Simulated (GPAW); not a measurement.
```cif
data_inse
_symmetry_space_group_name_H-M 'P 1'
_symmetry_Int_Tables_number 1
_cell_length_a 4.0773
_cell_length_b 4.0773
_cell_length_c 19.3720
_cell_angle_alpha 90.000
_cell_angle_beta 90.000
_cell_angle_gamma 120.000
_cell_volume 278.90
loop_
_atom_site_label
_atom_site_type_symbol
_atom_site_fract_x
_atom_site_fract_y
_atom_site_fract_z
_atom_site_occupancy
Se1 Se 0.33333 0.66667 0.36135 1
In2 In 0.00000 0.00000 0.42721 1
In3 In 0.00000 0.00000 0.57279 1
Se4 Se 0.33333 0.66667 0.63865 1
_calc_subject 'Work function of In2Se2 monolayer at several levels'
_calc_method 'GPAW, PAW setups; slab in vacuum (and 2 further levels or steps)'
_calc_program 'GPAW 26.7.0'
_calc_settings_of_one_run 'mode pw, cutoff 400 eV, PBE, k mesh (9, 9), fermi-dirac smearing, smearing width 0.05 eV, nbands 160, dipole on, probe 4.8 Å, vac 7 Å'
_calc_cost '10 runs, 11 min in all on 1 thread of Arm Neoverse V2, shared host (the runs of this entry)'
_calc_notes 'Work functions of a gapped slab move with the place of the Fermi level in the gap; over the runs without a planted fault the highest filled level on the mesh lies 5.71 (lcao) to 6.30 eV (vdW-DF2) under the upper vacuum level. The layer’s cell and atoms come from the relaxation; spin-orbit coupling and temperature are left out.'
_calc_work_function_both_faces_fermi_level_placed_in_the_gap_by_the_smearing '5.17 eV'
_calc_ionisation_energy_from_the_upper_face_highest_filled_level_on_the_mesh '5.95 eV'
_calc_electron_affinity_from_the_upper_face_lowest_empty_kohn_sham_level_on_the_mesh '4.52 eV'
_calc_dipole_along_the_normal '3.2e-4 e Å'
```

[Logs are printed without paths, hosts, clocks, repeated set-up lines and the standing remarks that a program may print on its own settings, such as how far it seeks lower states.]

[Hosts, paths, dates, database ids (printed as entryN), source tags and the programs' standing remarks are cut or masked in the printed files.]
